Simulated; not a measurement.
# Simulated STM of F-GaN-H chair, 2 layers, AA, part 2 of 3

Wanted: filled- and empty-state images of F-GaN-H chair, 2 layers, AA.

Plane-wave DFT, r2SCAN-D4, built-in PAW (the session's first sound run).

So far. Step 2 (Relaxation): The lattice constant a goes from 3.184 to 3.209 Å.

## 3. Images and spectra

This step: plane-wave DFT, r2SCAN-D4, built-in PAW; Tersoff-Hamann images.

In the Tersoff-Hamann model the current follows the density of the states between the Fermi level and the bias, at the tip's place. That density is a faint tail, so the mesh is dense, empty bands are added and converged tightly, and narrow windows give the spectrum.

The cell differs from the one that the last finished run ended in (c 49.807 → 25.371 Å).

File input.yaml:

```yaml
crystal:
  lattice:
    - [3.2093515754, 0.0, 0.0]
    - [-1.6046757877, 2.779379994, 0.0]
    - [0.0, 0.0, 25.3713322831]
  atoms:
    - { symbol: H, position: [0.6666666667, 0.3333333333, 0.335023794] }
    - { symbol: "N", position: [0.6666666667, 0.3333333333, 0.3752671782] }
    - { symbol: Ga, position: [0.3333333333, 0.6666666667, 0.3993709967] }
    - { symbol: F, position: [0.3333333333, 0.6666666667, 0.4681035467] }
    - { symbol: H, position: [0.6666666667, 0.3333333333, 0.5318704063] }
    - { symbol: "N", position: [0.6666666667, 0.3333333333, 0.5720041113] }
    - { symbol: Ga, position: [0.3333333333, 0.6666666667, 0.5969460773] }
    - { symbol: F, position: [0.3333333333, 0.6666666667, 0.664976206] }
kpoints:
  mp_grid: { grid: [24, 24, 1] }
hamiltonian:
  xc: r2scan
  dispersion: d4
scf:
  occupations: { method: fermi_dirac, width: 0.05 }
  convergence: { dr2_threshold: 1.0e-09 }
  n_extra_bands: 15
efield:
  axis: 3
  dipole_correction: true
  ramp_position: 0.97
  ramp_width: 0.06
output:
  band_densities:
    - { e_range: [-1.2, 0] }
    - { e_range: [-2.0, 0] }
    - { e_range: [-2.8, 0] }
    - { e_range: [0, 1.2] }
    - { e_range: [0, 2.0] }
    - { e_range: [0, 2.8] }
    - { e_range: [-3.0, -2.8] }
    - { e_range: [-2.8, -2.6] }
    - { e_range: [-2.6, -2.4] }
    - { e_range: [-2.4, -2.2] }
    - { e_range: [-2.2, -2.0] }
    - { e_range: [-2.0, -1.8] }
    - { e_range: [-1.8, -1.6] }
    - { e_range: [-1.6, -1.4] }
    - { e_range: [-1.4, -1.2] }
    - { e_range: [-1.2, -1.0] }
    - { e_range: [-1.0, -0.8] }
    - { e_range: [-0.8, -0.6] }
    - { e_range: [-0.6, -0.4] }
    - { e_range: [-0.4, -0.2] }
    - { e_range: [-0.2, 0.0] }
    - { e_range: [0.0, 0.2] }
    - { e_range: [0.2, 0.4] }
    - { e_range: [0.4, 0.6] }
    - { e_range: [0.6, 0.8] }
    - { e_range: [0.8, 1.0] }
    - { e_range: [1.0, 1.2] }
    - { e_range: [1.2, 1.4] }
    - { e_range: [1.4, 1.6] }
    - { e_range: [1.6, 1.8] }
    - { e_range: [1.8, 2.0] }
    - { e_range: [2.0, 2.2] }
    - { e_range: [2.2, 2.4] }
    - { e_range: [2.4, 2.6] }
    - { e_range: [2.6, 2.8] }
    - { e_range: [2.8, 3.0] }
  band_residual_tolerance: 0.0001
  dos: { projected: true, e_range: [-5, 4] }
  write_potential: true
  write_density: true
  volumetric_format: npy
basis:
  ecutwfc: "600 eV"
```

The run is started by

```bash
> dft run input.yaml --threads 4 --pin off --max-ram 6144MiB --backend cpu --events-out ev --progress --plain --runs-dir out
```

Numbers of over 12 decimals in the logs are rounded to 6 here.

The log of the run:

```text
[...]
Crystal: 8 atoms, lattice volume = 226.312 Å³
Basis set: ecut = 600 eV, 7541 PW (Γ), exchange–correlation on 108×108×864 points (64 copies of the dense FFT grid, shifted against one another)
Bands: 41, of which v1, the nominal top of the filled ones, is band 26 counted from 1 (25 counted from 0)
Symmetry: 6 space group operations
[...]
k-points: 61 of 576 (time reversal used)
[...]
SCF iter   1: F=—  HF=-10005.453139 eV  |F-HF|=—  |Δ(HF+E_count)|=         —  Δρ=8.97e-3  dr2=8.65e-1  dr2_τ=3.75e-1  ethr=1.77e-3  p=-0.381 e·Å  D=-3.04e-1 V/Å  ΔV_dip=7.72 eV  dr2_dipole=4.27e-1  V_vac-E_F(+/−)=10.34/2.62 eV  ⟨swp⟩=6.9  Hψ=13121  notcnv=0  defer=281
efield: sawtooth ramp at fractional position 0.9700 (set: `efield.ramp_position`, or a place that a band, a saddle search or an elastic batch's reference lends), width 0.0600; the density the first Hamiltonian is built on has a dipole p = -0.381 e·Å; the dipole correction subtracts the counter field D = -3.04e-1 V/Å, which shifts the + side's vacuum level by +7.72 eV against the − side's; the planar-averaged density in the ramp window peaks in size at 7.9e-6 e/Å³
[...]
SCF iter   2: F=—  HF=-10024.591781 eV  |F-HF|=—  |Δ(HF+E_count)|=    1.91e1  Δρ=2.69e-1  dr2=1.70e3  dr2_τ=8.81e0  ethr=1.66e-3  p=-0.897 e·Å  D=-7.17e-1 V/Å  ΔV_dip=18.20 eV  dr2_dipole=1.49e3  V_vac-E_F(+/−)=13.51/-4.69 eV  ⟨swp⟩=5.2  Hψ=6460  notcnv=0  defer=451  recentre
[...]
SCF iter  25: F=-10005.290101 eV  HF=-10005.290101 eV  |F-HF|=2.00e-11  |Δ(HF+E_count)|=  1.44e-10  Δρ=7.89e-8  dr2=4.78e-11  dr2_τ=9.28e-13  ethr=1.00e-12  p=-0.459 e·Å  D=-3.67e-1 V/Å  ΔV_dip=9.32 eV  dr2_dipole=2.80e-12  V_vac-E_F(+/−)=11.45/2.14 eV  ⟨swp⟩=7.7  Hψ=7710  notcnv=0
SCF 1 converged in 25 iterations: F = -10005.290101 eV  dr2 = 4.78e-11
[...]
SCF converged after 25 iterations
[...]
Free energy (F): -10005.290101 eV
[...]
Internal energy: -10005.277817 eV  (E = F + TS)
E sigma→0 (E₀):  -10005.283959 eV
Entropy (-TS):   -0.012284 eV (-1.536 meV/atom)
Fermi energy:    -2.208875 eV
Dipole field:    D = -0.367158 V/Å  (p = -0.459197 e·Å, saw-weighted, corrected)
Work function:   Φ+ = 11.4519 eV   Φ− = 2.1366 eV
Levels:          The Fermi level and band energies are counted from a zero that moves with the ramp; work functions are not
[...]
--- Band table (eV; the first three rows and the last of 61) ---
  k-point 0: bands = [... 22 lower, -2.8293, -2.8293, -2.7662, -2.1492, -2.1492, -1.0217, 0.5591, 1.3948, ... 11 higher]
  k-point 1: bands = [... 22 lower, -2.8832, -2.8462, -2.6844, -2.2272, -2.1608, -0.9576, 0.5946, 1.4553, ... 11 higher]
  k-point 2: bands = [... 22 lower, -3.0606, -2.8969, -2.4858, -2.3905, -2.1925, -0.7725, 0.6996, 1.6111, ... 11 higher]
  k-point 60: bands = [... 22 lower, -5.8798, -3.9250, -3.1240, -3.0515, 2.8009, 2.9299, 3.1583, 3.2503, ... 11 higher]
--- Band densities, each state counted as filled ---
  window                                       electrons  max residual (eV)  cut levels
  e_range: [-1.2, 0]                            4.555556             2.3e-6           0
  e_range: [-2, 0]                              7.347222             2.3e-6           0
  e_range: [-2.8, 0]                            8.138889             2.3e-6           0
  e_range: [0, 1.2]                             0.489583             4.1e-5           0
  e_range: [0, 2]                               0.989583             4.9e-5           0
  e_range: [0, 2.8]                             1.711806             4.9e-5           0
  e_range: [-3, -2.8]                           0.166667             1.1e-6           0
  e_range: [-2.8, -2.6]                         0.145833             1.4e-6           0
  e_range: [-2.6, -2.4]                         0.166667             1.7e-6           0
  e_range: [-2.4, -2.2]                         0.229167             1.6e-6           0
  e_range: [-2.2, -2]                           0.250000             1.7e-6           0
  e_range: [-2, -1.8]                           0.437500             2.2e-6           0
  e_range: [-1.8, -1.6]                         1.593750             2.3e-6           0
  e_range: [-1.6, -1.4]                         0.500000             2.2e-6           0
  e_range: [-1.4, -1.2]                         0.260417             2.2e-6           0
  e_range: [-1.2, -1]                           0.916667             2.1e-6           0
  e_range: [-1, -0.8]                           0.847222             2.3e-6           0
  e_range: [-0.8, -0.6]                         0.715278             1.9e-6           0
  e_range: [-0.6, -0.4]                         0.711806             2.3e-6           0
  e_range: [-0.4, -0.2]                         0.906250             2.3e-6           0
  e_range: [-0.2, 0]                            0.458333             2.3e-6           0
  e_range: [0, 0.2]                             0.111111             1.5e-5           0
  e_range: [0.2, 0.4]                           0.062500             1.5e-5           0
  e_range: [0.4, 0.6]                           0.083333             2.4e-5           0
  e_range: [0.6, 0.8]                           0.041667             2.5e-5           0
  e_range: [0.8, 1]                             0.083333             2.4e-5           0
  e_range: [1, 1.2]                             0.107639             4.1e-5           0
  e_range: [1.2, 1.4]                           0.083333             4.3e-5           0
  e_range: [1.4, 1.6]                           0.104167             3.2e-5           0
  e_range: [1.6, 1.8]                           0.145833             4.9e-5           0
  e_range: [1.8, 2]                             0.166667             2.7e-5           0
  e_range: [2, 2.2]                             0.104167             2.3e-5           0
  e_range: [2.2, 2.4]                           0.166667             2.5e-5           0
  e_range: [2.4, 2.6]                           0.250000             2.2e-5           0
  e_range: [2.6, 2.8]                           0.201389             2.3e-5           0
  e_range: [2.8, 3]                             0.375000             2.6e-5           0
```

Run time: 1.9 min. Hardware: 4 threads of Arm Neoverse V1, shared host; peak memory 1.9 GiB; 7.5 min of CPU time.

Numbers from this step:

| Item | Value |
| --- | --- |
| energy at zero smearing | -10005.2840 eV |
| work function, upper face | 11.45 eV |
| work function, lower face | 2.137 eV |
| dipole along the normal | -0.4592 e·Å |
| decay constant at -1.2 V | 1.993 Å⁻¹ |
| decay constant at -2 V | 1.990 Å⁻¹ |
| decay constant at -2.8 V | 1.992 Å⁻¹ |
| step between the vacuum levels | 9.315 eV |

Tip height over the top atom over a1 and a2. Constant current at the density 1.984e-08 e/Å^3, sample bias -1.2 V.

Values in Å, 12 rows by 16 columns, each cell a mean:
```
4.05 4.04 4.03 4.01 3.99 3.98 3.96 3.95 3.95 3.97 3.98 4.00 4.02 4.04 4.04 4.05
4.04 4.02 4.01 3.98 3.95 3.92 3.90 3.90 3.91 3.94 3.97 4.00 4.02 4.04 4.04 4.04
4.02 4.00 3.97 3.93 3.89 3.86 3.85 3.86 3.89 3.93 3.97 4.00 4.02 4.04 4.04 4.04
4.00 3.97 3.93 3.88 3.84 3.81 3.82 3.86 3.90 3.95 3.99 4.01 4.03 4.04 4.03 4.02
3.98 3.95 3.91 3.86 3.83 3.82 3.85 3.89 3.94 3.98 4.01 4.02 4.03 4.04 4.03 4.01
3.98 3.94 3.91 3.88 3.87 3.88 3.91 3.94 3.98 4.00 4.02 4.03 4.04 4.03 4.02 4.00
3.98 3.96 3.94 3.92 3.93 3.94 3.96 3.99 4.01 4.03 4.04 4.04 4.04 4.03 4.02 4.00
3.99 3.98 3.97 3.97 3.98 3.99 4.00 4.02 4.03 4.04 4.04 4.04 4.04 4.03 4.02 4.01
4.02 4.01 4.01 4.01 4.02 4.02 4.03 4.04 4.04 4.04 4.04 4.04 4.04 4.04 4.03 4.02
4.03 4.03 4.03 4.03 4.03 4.04 4.04 4.04 4.04 4.04 4.04 4.04 4.04 4.04 4.04 4.03
4.04 4.04 4.04 4.04 4.04 4.03 4.03 4.02 4.02 4.02 4.02 4.03 4.03 4.04 4.04 4.04
4.05 4.05 4.04 4.04 4.02 4.01 4.00 3.99 3.99 4.00 4.00 4.01 4.03 4.04 4.04 4.05
```
Columns: a1 from 0 to 0.963; rows upwards: a2 from 0 to 0.963.

Tip height over the top atom over a1 and a2. Constant current at the density 4.075e-05 e/Å^3, sample bias -2.8 V.

Ten even steps from '_' (2.33 Å) to '@' (2.67 Å):
```
______..::--====++++**************++++====--::..______
____..::--====++****############****++====--::..______
....::--==++++**######%%%%%%######**++++==--::....____
..::--==++****####%%%%%%%%%%%%####****++==--::....__..
::--==++****##%%%%%%@@@@@@%%%%%%##****++==--::........
--====++**##%%%%@@@@@@@@@@@@%%%%##**++====--::......::
--==++**##%%%%@@@@@@@@@@@@@@%%%%##**++==--::::....::::
==++**####%%@@@@@@@@@@@@@@@@%%####**++==--::......::--
==++**##%%%%@@@@@@@@@@@@@@%%%%##**++==----::....::----
++**####%%@@@@@@@@@@@@@@@@%%####**++==--::......::--==
++**##%%%%@@@@@@@@@@@@@@%%%%##**++==--::::....::::--==
++**##%%%%@@@@@@@@@@@@%%%%##**++====--::......::--====
****##%%%%%%@@@@@@%%%%%%##****++==--::........::--==++
****####%%%%%%%%%%%%####****++==--::....__....::--==++
++**######%%%%%%######**++++==--::..________..::--==++
++****############****++====--::..__________..::--====
++++**************++++====--::..____________..::--====
==++++++****++++++====----::..______________..::----==
======++++++======----::::....____________....::::----
--============------::::....______________....::::----
--------------::::::..........________..........::::::
::::::::::::::::..................................::::
......................::::::::::::::::::::............
..____............::::::--------------::::::..........
__________....::::------============------::::....____
________....::::----======++++++======----::::....____
______....::----====++++++****++++++====----::....____
```
Columns: a1 from 0 to 0.963; rows upwards: a2 from 0 to 0.963.

Tip height over the top atom over a1 and a2. Constant current at the density 3.817e-05 e/Å^3, sample bias -2 V.

Ten even steps from '0' (2.33 Å) to '9' (2.67 Å):
```
000123445566666665544321000
001234556677777766554321000
012345567778887776554321000
123456677888888776654321101
234566788899988876654321111
345567889999998876554321112
345678899999998876543221122
456778999999998776543211123
456788999999988765433211233
567789999999987765432111234
567889999999887654322112234
567889999998876554321112345
667888999888766543211112345
667788888877665432110112345
567778887776554321100112345
566777777665543211000112345
556666666554432110000112344
455566555443321100000112334
445555544332211000000112233
344444433322110000000112233
333333322211111111111111222
222222221111111111111111122
111111111112222222222111111
000011111222333333322211111
000001122333444444333221100
000011223344555554433221100
000012334455566555443321000
```
Columns: a1 from 0 to 0.963; rows upwards: a2 from 0 to 0.963.

Tip height over the top atom over a1 and a2. Constant current at the density 8.833e-08 e/Å^3, sample bias -2 V.

Ten even steps from '_' (3.95 Å) to '@' (4.07 Å):
```
______....::----==++++++******++++++==----::....______
____....::--====++****************++====--::....______
__....::--==++++****##########****++++==--::....______
....::--==++****####%%%%%%%%####****++==--::....______
..::--==++****##%%%%%%%%%%%%%%##****++==--::....____..
::--==++****##%%%%@@@@@@@@%%%%##****++==--::..........
::--==++**##%%%%@@@@@@@@@@%%%%##**++==--::::........::
--==++**##%%%%@@@@@@@@@@@@%%%%##**++==--::::......::::
==++****##%%@@@@@@@@@@@@@@%%##****++==--::........::--
==++**##%%%%@@@@@@@@@@@@%%%%##**++==--::::......::::--
==++**##%%%%@@@@@@@@@@%%%%##**++==--::::........::::--
++****##%%%%@@@@@@@@%%%%##****++==--::..........::--==
++****##%%%%%%%%%%%%%%##****++==--::............::--==
++****####%%%%%%%%####****++==--::....______....::--==
++++****##########****++++==--::....________....::--==
==++****************++====--::....__________....::--==
==++++++******++++++==----::....____________....::----
======++++++++======--::::....______________....::::--
----==========------::::....________________....::::--
::------------::::::::......______________......::::::
::::::::::::::::::..........____________..........::::
......................................................
......................................................
____________........::::::::::::::::::::::........____
____________....::::::::------------::::::::....______
__________....::::------==========------::::....______
________....::::--======++++++++======--::::....______
```
Columns: a1 from 0 to 0.963; rows upwards: a2 from 0 to 0.963.

Density over a1 and a2. Constant height 4 Å over the top atom, sample bias -1.2 V.

Values in units of 1e-8 e/Å³, 12 rows by 16 columns, each cell a mean:
```
2.4 2.3 2.2 2.1 1.9 1.8 1.7 1.6 1.7 1.7 1.9 2.0 2.2 2.3 2.4 2.4
2.3 2.2 2.0 1.8 1.6 1.5 1.4 1.4 1.4 1.6 1.8 2.0 2.1 2.3 2.4 2.4
2.2 2.0 1.8 1.5 1.3 1.2 1.1 1.2 1.3 1.5 1.8 2.0 2.2 2.3 2.3 2.3
2.0 1.8 1.5 1.3 1.1 1.0 1.0 1.2 1.4 1.6 1.9 2.1 2.2 2.3 2.3 2.2
1.9 1.6 1.4 1.2 1.1 1.0 1.1 1.3 1.6 1.8 2.0 2.2 2.3 2.3 2.2 2.1
1.8 1.6 1.4 1.3 1.2 1.3 1.4 1.6 1.8 2.0 2.2 2.3 2.3 2.3 2.2 2.0
1.8 1.7 1.6 1.5 1.5 1.6 1.7 1.9 2.1 2.2 2.3 2.3 2.3 2.3 2.2 2.0
1.9 1.8 1.8 1.8 1.8 1.9 2.0 2.1 2.2 2.3 2.4 2.4 2.3 2.3 2.2 2.1
2.1 2.1 2.1 2.1 2.1 2.2 2.2 2.3 2.3 2.4 2.4 2.4 2.3 2.3 2.2 2.2
2.3 2.3 2.3 2.3 2.3 2.3 2.3 2.3 2.3 2.3 2.3 2.3 2.3 2.3 2.3 2.3
2.4 2.4 2.4 2.3 2.3 2.3 2.2 2.2 2.2 2.1 2.2 2.2 2.3 2.3 2.3 2.4
2.4 2.4 2.4 2.3 2.2 2.1 2.0 1.9 1.9 1.9 2.0 2.1 2.2 2.3 2.4 2.4
```
Columns: a1 from 0 to 0.963; rows upwards: a2 from 0 to 0.963.

Table of local density of states 4 A over the top atom by energy, zero at the Fermi level; values in e/(Å³ eV):

| energy (eV) | mean over the cell | over F (atom 8) | over Ga (atom 7) | over N (atom 6) |
| --- | --- | --- | --- | --- |
| -2.90 | 1.8e-9 | 2.5e-9 | 2.5e-9 | 1.4e-9 |
| -2.50 | 5.1e-9 | 6.7e-9 | 6.7e-9 | 4.2e-9 |
| -2.10 | 1.5e-8 | 2.2e-8 | 2.2e-8 | 1.2e-8 |
| -1.70 | 2.0e-7 | 3.6e-7 | 3.6e-7 | 1.3e-7 |
| -1.30 | 1.2e-8 | 1.6e-8 | 1.6e-8 | 1.1e-8 |
| -0.90 | 2.9e-8 | 1.2e-8 | 1.2e-8 | 4.0e-8 |
| -0.50 | 1.5e-8 | 1.1e-8 | 1.1e-8 | 1.4e-8 |
| -0.10 | 2.5e-9 | 2.1e-9 | 2.1e-9 | 2.2e-9 |
| 0.10 | 2.3e-11 | 1.1e-11 | 1.1e-11 | 1.1e-11 |
| 0.50 | 1.0e-12 | 1.7e-12 | 1.7e-12 | 6.0e-13 |
| 0.90 | 2.8e-13 | 2.8e-13 | 2.8e-13 | 2.1e-13 |
| 1.30 | 3.4e-11 | 3.9e-11 | 3.9e-11 | 3.2e-11 |
| 1.70 | 2.4e-11 | 2.9e-11 | 2.9e-11 | 2.1e-11 |
| 2.10 | 3.0e-12 | 4.5e-12 | 4.5e-12 | 2.3e-12 |
| 2.50 | 5.2e-12 | 7.1e-12 | 7.1e-12 | 4.1e-12 |
| 2.90 | 1.3e-9 | 1.4e-9 | 1.4e-9 | 1.3e-9 |

States from -2.8 to 0 eV. The planar mean of the window's density by height over the top atom:

| height over the top atom (Å) | planar mean of the window's density (e/Å³) |
| --- | --- |
| 1.50 | 0.00271 |
| 1.75 | 9.3e-4 |
| 2.00 | 3.3e-4 |
| 2.25 | 1.1e-4 |
| 2.50 | 4.1e-5 |
| 2.75 | 1.5e-5 |
| 3.00 | 5.3e-6 |
| 3.25 | 1.9e-6 |
| 3.50 | 7.0e-7 |
| 3.75 | 2.6e-7 |
| 4.00 | 9.4e-8 |
| 4.25 | 3.5e-8 |
| 4.50 | 1.3e-8 |
| 4.75 | 4.9e-9 |
| 5.00 | 1.8e-9 |
| 5.25 | 6.9e-10 |
| 5.50 | 2.6e-10 |
| 5.75 | 1.0e-10 |
| 6.00 | 5.2e-11 |
| 6.25 | 4.8e-11 |
| 6.50 | 8.5e-11 |
| 6.75 | 1.9e-10 |
| 7.00 | 4.6e-10 |

(Continued in part 3 of 3.)

[Logs are printed without paths, hosts, clocks, repeated set-up lines and the standing remarks that a program may print on its own settings, such as how far it seeks lower states.]

[Hosts, paths, dates, database ids (printed as entryN), source tags and the programs' standing remarks are cut or masked in the printed files.]
